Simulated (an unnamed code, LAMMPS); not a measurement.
# Glassy CaAl2Si2O8 (91 atoms) in motion, part 2 of 4

How do the atoms of glassy CaAl2Si2O8 (91 atoms) move, and what local order do they keep?

unnamed code; Kohn-Sham DFT, PBE, PAW (set soft_2), plane waves.

The cell: 14 Al, 7 Ca, 56 O and 14 Si. The quench rate of 10 K/ps far exceeds what a furnace or splat quench reaches. The network of bonds at the start is that of the classical potential that made the cell. Sampling is at Γ alone, for a cell whose shortest periodic width is 11 Å.

So far. Step 3 (Single point at the start): Neighbours are counted within 2.19 Å (O-Al), 2.12 Å (O-Si), 2.93 Å (O-Ca).

**4. Dynamics at 300 K**

A Langevin thermostat couples each atom to a heat bath, at the price of damped dynamics. The time step is 1.0 fs.

Input file input.yaml:

```yaml
crystal:
  lattice:
    - [10.6093, 0.0, 0.0]
    - [0.0, 10.6093, 0.0]
    - [0.0, 0.0, 10.6093]
  atoms:
    [... the 91 atom lines of step 3 ...]
kpoints:
  mp_grid: { grid: [1, 1, 1] }
hamiltonian:
  xc: pbe
scf:
  occupations: { method: fermi_dirac, width: 0.05 }
output:
  forces: true
  stress: true
md:
  timestep: 1.0
  n_steps: 354
  ensemble: nvt_langevin
  temperature: 300
  initial_velocities: maxwell_boltzmann
  seed: 7147
```

Run with:

```console
dft run input.yaml --threads 4 --pin off --max-ram 8192MiB --backend cpu --events-out ev --progress --plain --runs-dir out
```

Numbers of over 12 decimals in the logs are rounded to 6 here.

Output:

```text
Warning: md: disabling space-group detection — thermal motion breaks the input geometry's symmetry, so no spatial operation reduces the k-mesh or symmetrises the density; time reversal is kept, so that k and −k are solved as one point where they differ and the mesh holds both, and exact exchange and, on two spinor components, a DFT+U term hold to it where the run has them: [...]
Warning: output.stress: scf.convergence.dr2_threshold = 9.1e-8 eV (the default of an md: trajectory) is looser than the 9.1e-9 eV advised for a printed stress (1e-10 eV for each atom of the cell: 91). What an SCF threshold leaves in a stress goes as its square root, and in the free energy as the threshold itself, and one threshold admits the most on a small cell: [...]
[...]
Crystal: 91 atoms, lattice volume = 1194.154 Å³
Basis set: ecut = 420 eV, 23439 PW (Γ), exchange–correlation on 144×144×144 points (8 copies of the dense FFT grid, shifted against one another)
Bands: 343, of which v1, the nominal top of the filled ones, is band 252 counted from 1 (251 counted from 0)
Symmetry: 1 space group operations
k-points: 1
[...]
SCF iter   1: F=—  HF=-61034.871018 eV  |F-HF|=—  |Δ(HF+E_count)|=         —  Δρ=2.11e-3  dr2=7.10e-2  ethr=1.77e-3  ⟨swp⟩=7.0  Hψ=1663  notcnv=0  defer=68
[...]
SCF iter   9: F=-61034.878788 eV  HF=-61034.878788 eV  |F-HF|=2.02e-8  |Δ(HF+E_count)|=   1.56e-7  Δρ=2.06e-6  dr2=5.57e-8  ethr=1.81e-11  ⟨swp⟩=3.0  Hψ=1219  notcnv=0
SCF 1 converged in 9 iterations: F = -61034.878788 eV  dr2 = 5.57e-8
[...]
md step     0: t =     0.00 fs  T =   296.7 K  F+E_penalty+E_count = -61034.87878805 eV  E_kin = 3.490020 eV  P_inst = 6.8156 GPa  (9 SCF iters)
[... from here on, the SCF cycles and remarks between the steps are left out ...]
md step     1: t =     1.00 fs  T =   310.6 K  F+E_penalty+E_count = -61034.98430334 eV  E_kin = 3.653666 eV  P_inst = 6.8051 GPa  (8 SCF iters)
md step     2: t =     2.00 fs  T =   327.1 K  F+E_penalty+E_count = -61035.18240738 eV  E_kin = 3.847082 eV  P_inst = 6.7189 GPa  (8 SCF iters)
md step     3: t =     3.00 fs  T =   347.9 K  F+E_penalty+E_count = -61035.42164810 eV  E_kin = 4.092503 eV  P_inst = 6.5823 GPa  (8 SCF iters)
md step     4: t =     4.00 fs  T =   368.8 K  F+E_penalty+E_count = -61035.67556401 eV  E_kin = 4.338007 eV  P_inst = 6.4030 GPa  (9 SCF iters)
md step     5: t =     5.00 fs  T =   379.4 K  F+E_penalty+E_count = -61035.91492196 eV  E_kin = 4.462434 eV  P_inst = 6.1838 GPa  (6 SCF iters)
md step     6: t =     6.00 fs  T =   390.3 K  F+E_penalty+E_count = -61036.10806514 eV  E_kin = 4.591003 eV  P_inst = 5.9570 GPa  (6 SCF iters)
md step     7: t =     7.00 fs  T =   403.2 K  F+E_penalty+E_count = -61036.25328422 eV  E_kin = 4.742228 eV  P_inst = 5.7258 GPa  (6 SCF iters)
md step     8: t =     8.00 fs  T =   400.9 K  F+E_penalty+E_count = -61036.35888496 eV  E_kin = 4.715898 eV  P_inst = 5.4758 GPa  (6 SCF iters)
md step     9: t =     9.00 fs  T =   404.7 K  F+E_penalty+E_count = -61036.42343238 eV  E_kin = 4.760076 eV  P_inst = 5.2346 GPa  (6 SCF iters)
md step    10: t =    10.00 fs  T =   410.7 K  F+E_penalty+E_count = -61036.44722332 eV  E_kin = 4.830631 eV  P_inst = 4.9948 GPa  (8 SCF iters)
md step    11: t =    11.00 fs  T =   410.1 K  F+E_penalty+E_count = -61036.45142990 eV  E_kin = 4.824019 eV  P_inst = 4.7418 GPa  (6 SCF iters)
md step    12: t =    12.00 fs  T =   407.6 K  F+E_penalty+E_count = -61036.46596582 eV  E_kin = 4.793990 eV  P_inst = 4.4779 GPa  (6 SCF iters)
md step    13: t =    13.00 fs  T =   416.7 K  F+E_penalty+E_count = -61036.51023586 eV  E_kin = 4.901506 eV  P_inst = 4.2198 GPa  (6 SCF iters)
md step    14: t =    14.00 fs  T =   417.7 K  F+E_penalty+E_count = -61036.58083973 eV  E_kin = 4.912880 eV  P_inst = 3.9516 GPa  (6 SCF iters)
md step    15: t =    15.00 fs  T =   429.9 K  F+E_penalty+E_count = -61036.67075386 eV  E_kin = 5.056729 eV  P_inst = 3.6964 GPa  (6 SCF iters)
md step    16: t =    16.00 fs  T =   427.8 K  F+E_penalty+E_count = -61036.76904437 eV  E_kin = 5.031820 eV  P_inst = 3.4320 GPa  (6 SCF iters)
md step    17: t =    17.00 fs  T =   440.8 K  F+E_penalty+E_count = -61036.86650216 eV  E_kin = 5.184480 eV  P_inst = 3.2006 GPa  (6 SCF iters)
md step    18: t =    18.00 fs  T =   441.5 K  F+E_penalty+E_count = -61036.95201361 eV  E_kin = 5.193610 eV  P_inst = 2.9805 GPa  (6 SCF iters)
md step    19: t =    19.00 fs  T =   442.7 K  F+E_penalty+E_count = -61037.01212337 eV  E_kin = 5.207032 eV  P_inst = 2.7866 GPa  (6 SCF iters)
md step    20: t =    20.00 fs  T =   446.3 K  F+E_penalty+E_count = -61037.03892371 eV  E_kin = 5.249731 eV  P_inst = 2.6192 GPa  (8 SCF iters)
md step    21: t =    21.00 fs  T =   448.6 K  F+E_penalty+E_count = -61037.02892517 eV  E_kin = 5.276220 eV  P_inst = 2.4738 GPa  (6 SCF iters)
md step    22: t =    22.00 fs  T =   443.1 K  F+E_penalty+E_count = -61036.98453948 eV  E_kin = 5.211823 eV  P_inst = 2.3440 GPa  (6 SCF iters)
md step    23: t =    23.00 fs  T =   440.3 K  F+E_penalty+E_count = -61036.92503821 eV  E_kin = 5.179641 eV  P_inst = 2.2454 GPa  (6 SCF iters)
[...]
md step   347: t =   347.00 fs  T =   324.2 K  F+E_penalty+E_count = -61037.07460143 eV  E_kin = 3.813926 eV  P_inst = 2.2836 GPa  (6 SCF iters)
md step   348: t =   348.00 fs  T =   327.7 K  F+E_penalty+E_count = -61037.10491104 eV  E_kin = 3.854789 eV  P_inst = 2.3528 GPa  (6 SCF iters)
md step   349: t =   349.00 fs  T =   329.3 K  F+E_penalty+E_count = -61037.13165727 eV  E_kin = 3.873068 eV  P_inst = 2.4188 GPa  (6 SCF iters)
md step   350: t =   350.00 fs  T =   336.5 K  F+E_penalty+E_count = -61037.15977441 eV  E_kin = 3.958045 eV  P_inst = 2.4843 GPa  (8 SCF iters)
md step   351: t =   351.00 fs  T =   337.4 K  F+E_penalty+E_count = -61037.18966191 eV  E_kin = 3.968217 eV  P_inst = 2.5353 GPa  (6 SCF iters)
md step   352: t =   352.00 fs  T =   340.7 K  F+E_penalty+E_count = -61037.23011435 eV  E_kin = 4.006996 eV  P_inst = 2.5823 GPa  (6 SCF iters)
md step   353: t =   353.00 fs  T =   347.2 K  F+E_penalty+E_count = -61037.27996285 eV  E_kin = 4.084452 eV  P_inst = 2.6306 GPa  (6 SCF iters)
md step   354: t =   354.00 fs  T =   358.7 K  F+E_penalty+E_count = -61037.34382398 eV  E_kin = 4.219614 eV  P_inst = 2.6837 GPa  (8 SCF iters)
SCF converged after 8 iterations
Free energy (F): -61037.343824 eV
[...]
Internal energy: -61037.343824 eV  (E = F + TS)
E sigma→0 (E₀):  -61037.343824 eV
Fermi energy:    6.444681 eV
[...]
--- Forces (eV/Å), atoms counted from 1 ---
  atom   1  Al    -1.60186597     0.40960080    -0.54876531
  atom   2  Al    -0.27730283    -1.00721723     1.29662476
  atom   3  Al    -0.81309476     1.48459222    -0.36500279
  atom   4  Al    -0.42832481    -0.08469893    -0.75165972
  atom   5  Al    -1.79958557     0.89568407     0.52262613
  atom   6  Al    -0.22032493    -0.96206296    -0.92378617
  atom   7  Al     1.09340282    -0.31647109     0.32691884
  atom   8  Al     0.70204613     0.18555572    -0.42898281
  atom   9  Al    -0.05923696     0.79438437    -1.19742919
  atom  10  Al    -0.22789817    -2.67320473    -0.23801393
  atom  11  Al     0.84113742    -0.48572974    -0.17395456
  atom  12  Al     0.43296611    -1.08478047     0.07995759
  atom  13  Al     0.79874459     0.01684633     0.28463046
  atom  14  Al    -0.25480122     0.98397824    -0.64158133
[...]
atom  90  Si    -1.02091038     0.53509342    -0.25140447
  atom  91  Si     0.70959886     0.26961759     1.09201596
  max |Σ_I F_I| component: 1.44e-4 eV/Å
--- Stress (GPa, compression-positive) ---
        2.453388       0.468296      -1.613821
        0.468286       2.155521       0.626221
       -1.613830       0.626220       2.309848
  P = ⅓ Tr σ = 2.3063 GPa (23.063 kbar)
--- MD trajectory: 354 steps, t = 0.0 → 354.0 fs ---
  final state: T = 358.7 K   F+E_penalty+E_count = -61037.34382398 eV   E_kin = 4.219614 eV
```

The job ended after 48 min (4 threads of Arm Neoverse V1, shared host; peak memory 1.5 GiB).

The program notes that the SCF threshold is loose for the stress and it switched symmetry off.

The trajectory, sampled:

```
time (fs)  T (K)  potential (meV/atom)
      0.0    297                   0.0
     24.0    433                 -21.7
     47.0    347                 -15.4
     71.0    388                 -20.2
     94.0    383                 -19.3
    118.0    326                 -16.3
    142.0    374                 -29.4
    165.0    347                 -27.2
    189.0    328                 -22.5
    212.0    348                 -25.3
    236.0    299                 -20.5
    260.0    370                 -26.5
    283.0    313                 -27.2
    307.0    351                 -27.3
    330.0    327                 -22.6
    354.0    359                 -27.1
```

Mean square displacement from the first frame to the last: Al 0.036 Å², Ca 0.093 Å², O 0.058 Å², Si 0.017 Å².

Table of mean square displacement by time lag:

```
time lag (fs)  Al (Å²)  Ca (Å²)   O (Å²)  Si (Å²)
          1.0   3.3e-5   2.0e-5   5.5e-5   3.4e-5
          8.0  0.00195  0.00125  0.00323  0.00194
         15.0  0.00593  0.00415  0.00955  0.00550
         30.0   0.0146   0.0140   0.0233   0.0114
         37.0   0.0172   0.0193   0.0286   0.0132
         45.0   0.0193   0.0252   0.0340   0.0150
         52.0   0.0207   0.0299   0.0374   0.0161
         59.0   0.0218   0.0340   0.0394   0.0169
         74.0   0.0237   0.0407   0.0421   0.0187
         81.0   0.0245   0.0428   0.0434   0.0196
         89.0   0.0250   0.0448   0.0447   0.0205
         96.0   0.0251   0.0461   0.0458   0.0213
        103.0   0.0251   0.0473   0.0468   0.0221
        118.0   0.0254   0.0489   0.0482   0.0226
        125.0   0.0256   0.0494   0.0481   0.0220
        133.0   0.0255   0.0499   0.0475   0.0210
        140.0   0.0250   0.0503   0.0468   0.0201
        147.0   0.0244   0.0508   0.0463   0.0194
        162.0   0.0240   0.0522   0.0463   0.0189
        169.0   0.0240   0.0530   0.0467   0.0189
        177.0   0.0239   0.0537   0.0473   0.0190
```

Over the second half of 354 fs the temperature averages 339 K with swings of 23 K r.m.s. From first frame to last Ca has the largest mean square displacement, 0.093 Å² at the end; the farthest move is 0.57 Å. The count of bonds goes from 154 in the first frame to 155 in the last, by one set of cutoffs: 1 pairs passed out of them and 2 came within. The run spans 0.35 ps, too short for its means to be equilibrium values.

**5. Distances and neighbours late in the run**

The g(r) is a mean over the second half; what follows it is taken at the last frame.

Bonds before and after, by the cutoffs listed below:

| pair | bonds before | bonds after | mean before (Å) | mean after (Å) | spread before (Å) | spread after (Å) |
| --- | --- | --- | --- | --- | --- | --- |
| O-Al | 57 | 57 | 1.778 | 1.794 | 0.109 | 0.096 |
| O-Si | 56 | 56 | 1.614 | 1.640 | 0.048 | 0.046 |
| O-Ca | 41 | 42 | 2.490 | 2.455 | 0.162 | 0.186 |

Density 2.71 g/cm³, 13.12 Å³ an atom.

Mean of 14 frames. g(r), total and by pair (bins of 0.2 Å):

```csv
r (Å),total,O-O,O-Al,O-Si,O-Ca,Al-Al,Al-Si
1.50,0.44,0.00,0.00,2.32,0.00,0.00,0.00
1.70,3.26,0.00,7.04,10.21,0.00,0.00,0.00
1.90,0.69,0.00,3.63,0.01,0.00,0.00,0.00
2.10,0.08,0.00,0.12,0.00,0.62,0.00,0.00
2.30,0.39,0.02,0.03,0.00,3.95,0.00,0.00
2.50,0.70,1.18,0.01,0.00,2.58,0.00,0.00
2.70,1.40,3.33,0.05,0.13,0.93,0.61,0.07
2.90,1.10,1.98,0.30,0.20,0.47,1.14,2.06
3.10,1.13,1.35,0.52,0.35,0.52,3.34,3.64
3.30,0.96,0.76,0.95,0.55,0.50,2.85,2.71
3.50,0.76,0.66,0.88,0.73,0.46,0.83,0.01
3.70,0.87,0.58,1.09,1.31,0.73,0.25,0.24
3.90,1.08,0.57,1.62,1.71,1.31,0.27,0.49
4.10,1.15,0.68,1.59,1.84,1.23,0.95,0.84
4.30,1.14,0.76,1.55,1.69,1.52,0.65,0.64
4.50,1.03,0.84,1.36,1.09,1.18,0.89,1.31
4.70,1.04,1.23,0.90,0.83,1.15,0.89,1.29
4.90,0.99,1.32,0.63,0.65,1.12,0.90,1.02
5.10,1.03,1.33,0.72,0.57,1.11,0.77,1.53
```

Bonds by pair of elements; cutoffs follow the first minimum of g(r), held within bounds set by covalent radii, and pairs that aren't listed don't count as bonded:

```csv
pair A-B,cutoff (Å),bonds,mean length (Å),spread (Å),shortest (Å),B about A,A about B
O-Al,2.49,57,1.79,0.096,1.65,1.02,4.07
O-Si,2.12,56,1.64,0.046,1.55,1,4
O-Ca,2.98,42,2.46,0.186,2.21,0.75,6
```

How many atoms have how many bonded neighbours:

| element | mean | 2 | 3 | 4 | 5 | 6 | 7 |
| --- | --- | --- | --- | --- | --- | --- | --- |
| Al | 4.07 | 0 | 0 | 13 | 1 | 0 | 0 |
| Ca | 6 | 0 | 0 | 0 | 1 | 5 | 1 |
| O | 2.77 | 18 | 33 | 5 | 0 | 0 | 0 |
| Si | 4 | 0 | 0 | 14 | 0 | 0 | 0 |

Bond angles, per cent of each kind in bins of 5°:

```csv
angle (°),O-Ca-O,O-Al-O,O-Si-O,Al-O-Ca,Ca-O-Si
55–60,3.8,0.0,0.0,0.0,0.0
60–65,4.7,0.0,0.0,0.0,0.0
65–70,8.5,0.0,0.0,0.0,0.0
70–75,4.7,0.0,0.0,0.0,0.0
75–80,4.7,0.0,0.0,2.7,0.0
80–85,10.4,2.3,0.0,0.0,5.6
85–90,10.4,2.3,0.0,8.1,11.1
90–95,1.9,6.8,1.2,5.4,16.7
95–100,5.7,11.4,4.8,8.1,5.6
100–105,5.7,21.6,19.0,5.4,8.3
105–110,8.5,14.8,35.7,13.5,13.9
110–115,3.8,9.1,14.3,10.8,2.8
115–120,1.9,15.9,21.4,8.1,2.8
120–125,1.9,8.0,1.2,10.8,5.6
125–130,2.8,4.5,2.4,8.1,8.3
130–135,4.7,2.3,0.0,8.1,5.6
135–140,0.9,0.0,0.0,0.0,8.3
140–145,0.9,0.0,0.0,2.7,2.8
145–150,2.8,0.0,0.0,5.4,2.8
150–155,4.7,0.0,0.0,2.7,0.0
155–160,1.9,0.0,0.0,0.0,0.0
160–165,2.8,0.0,0.0,0.0,0.0
165–170,1.9,1.1,0.0,0.0,0.0
```

Bond angles (no mean is given where the spread exceeds 20°):

| angle | count | mean (°) | spread (°) |
| --- | --- | --- | --- |
| O-Ca-O | 106 | - | - |
| O-Al-O | 88 | 109 | 12.8 |
| O-Si-O | 84 | 109 | 6.7 |
| Al-O-Ca | 37 | 114 | 18 |
| Ca-O-Si | 36 | 109 | 18.9 |

Oxygen atoms by the number of network formers (Si, P, Ge, B, Al, As, Ga) bound to them:

| network formers bound to O | O atoms | per cent |
| --- | --- | --- |
| 0 | 0 | 0 |
| 1 | 6 | 10.7 |
| 2 | 43 | 76.8 |
| 3 | 7 | 12.5 |

Network units: each former by its oxygen neighbours and how many of them bridge to another former:

```
former  O neighbours  bridging O  atoms
    Si             4           3      5
    Si             4           4      9
    Al             4           3      1
    Al             4           4     12
    Al             5           5      1
```

Bond length by coordination (bonds to H left out):

| element | coordination | atoms | mean bond length (Å) |
| --- | --- | --- | --- |
| Al | 4 | 13 | 1.78 |
| Al | 5 | 1 | 1.91 |
| Ca | 5 | 1 | 2.37 |
| Ca | 6 | 5 | 2.43 |
| Ca | 7 | 1 | 2.60 |
| O | 2 | 18 | 1.70 |
| O | 3 | 33 | 1.94 |
| O | 4 | 5 | 2.18 |

Rings of the network by King's shortest-path rule, up to 12 atoms, one path for each pair of neighbours; H, halogens, alkali and alkaline-earth atoms are left out, and the last column divides by all other atoms, bonded or not:

```csv
ring size (atoms),rings,per network atom
4,1,0.012
6,5,0.06
8,9,0.107
10,16,0.19
12,20,0.238
```

First main peaks of g(r), for some of the pairs, lie near 2.7 Å (O-O), 1.8 Å (O-Al), 1.6 Å (O-Si), 2.3 Å (O-Ca), 3.1 Å (Al-Al) and 3.2 Å (Al-Si). With the cutoffs above, 93 % of Al atoms have 4, 71 % of Ca atoms have 6, 59 % of O atoms have 3 and all Si atoms have 4 bonded neighbours. 77 % of the oxygens bridge two formers (Si and Al) and 11 % are non-bridging; 12 % join three. The commonest Al unit has 4 oxygens, 4 of them shared with other formers (12 of 14 atoms). Rings of 12 atoms are the most common (39 % of those counted); sizes run from 4 to 12, where the search stops.

[end of part 2 of 4]

[Logs are printed without paths, hosts, clocks, repeated set-up lines and the standing remarks that a program may print on its own settings, such as how far it seeks lower states.]

[Hosts, paths, dates, database ids (printed as entryN), source tags and the programs' standing remarks are cut or masked in the printed files.]
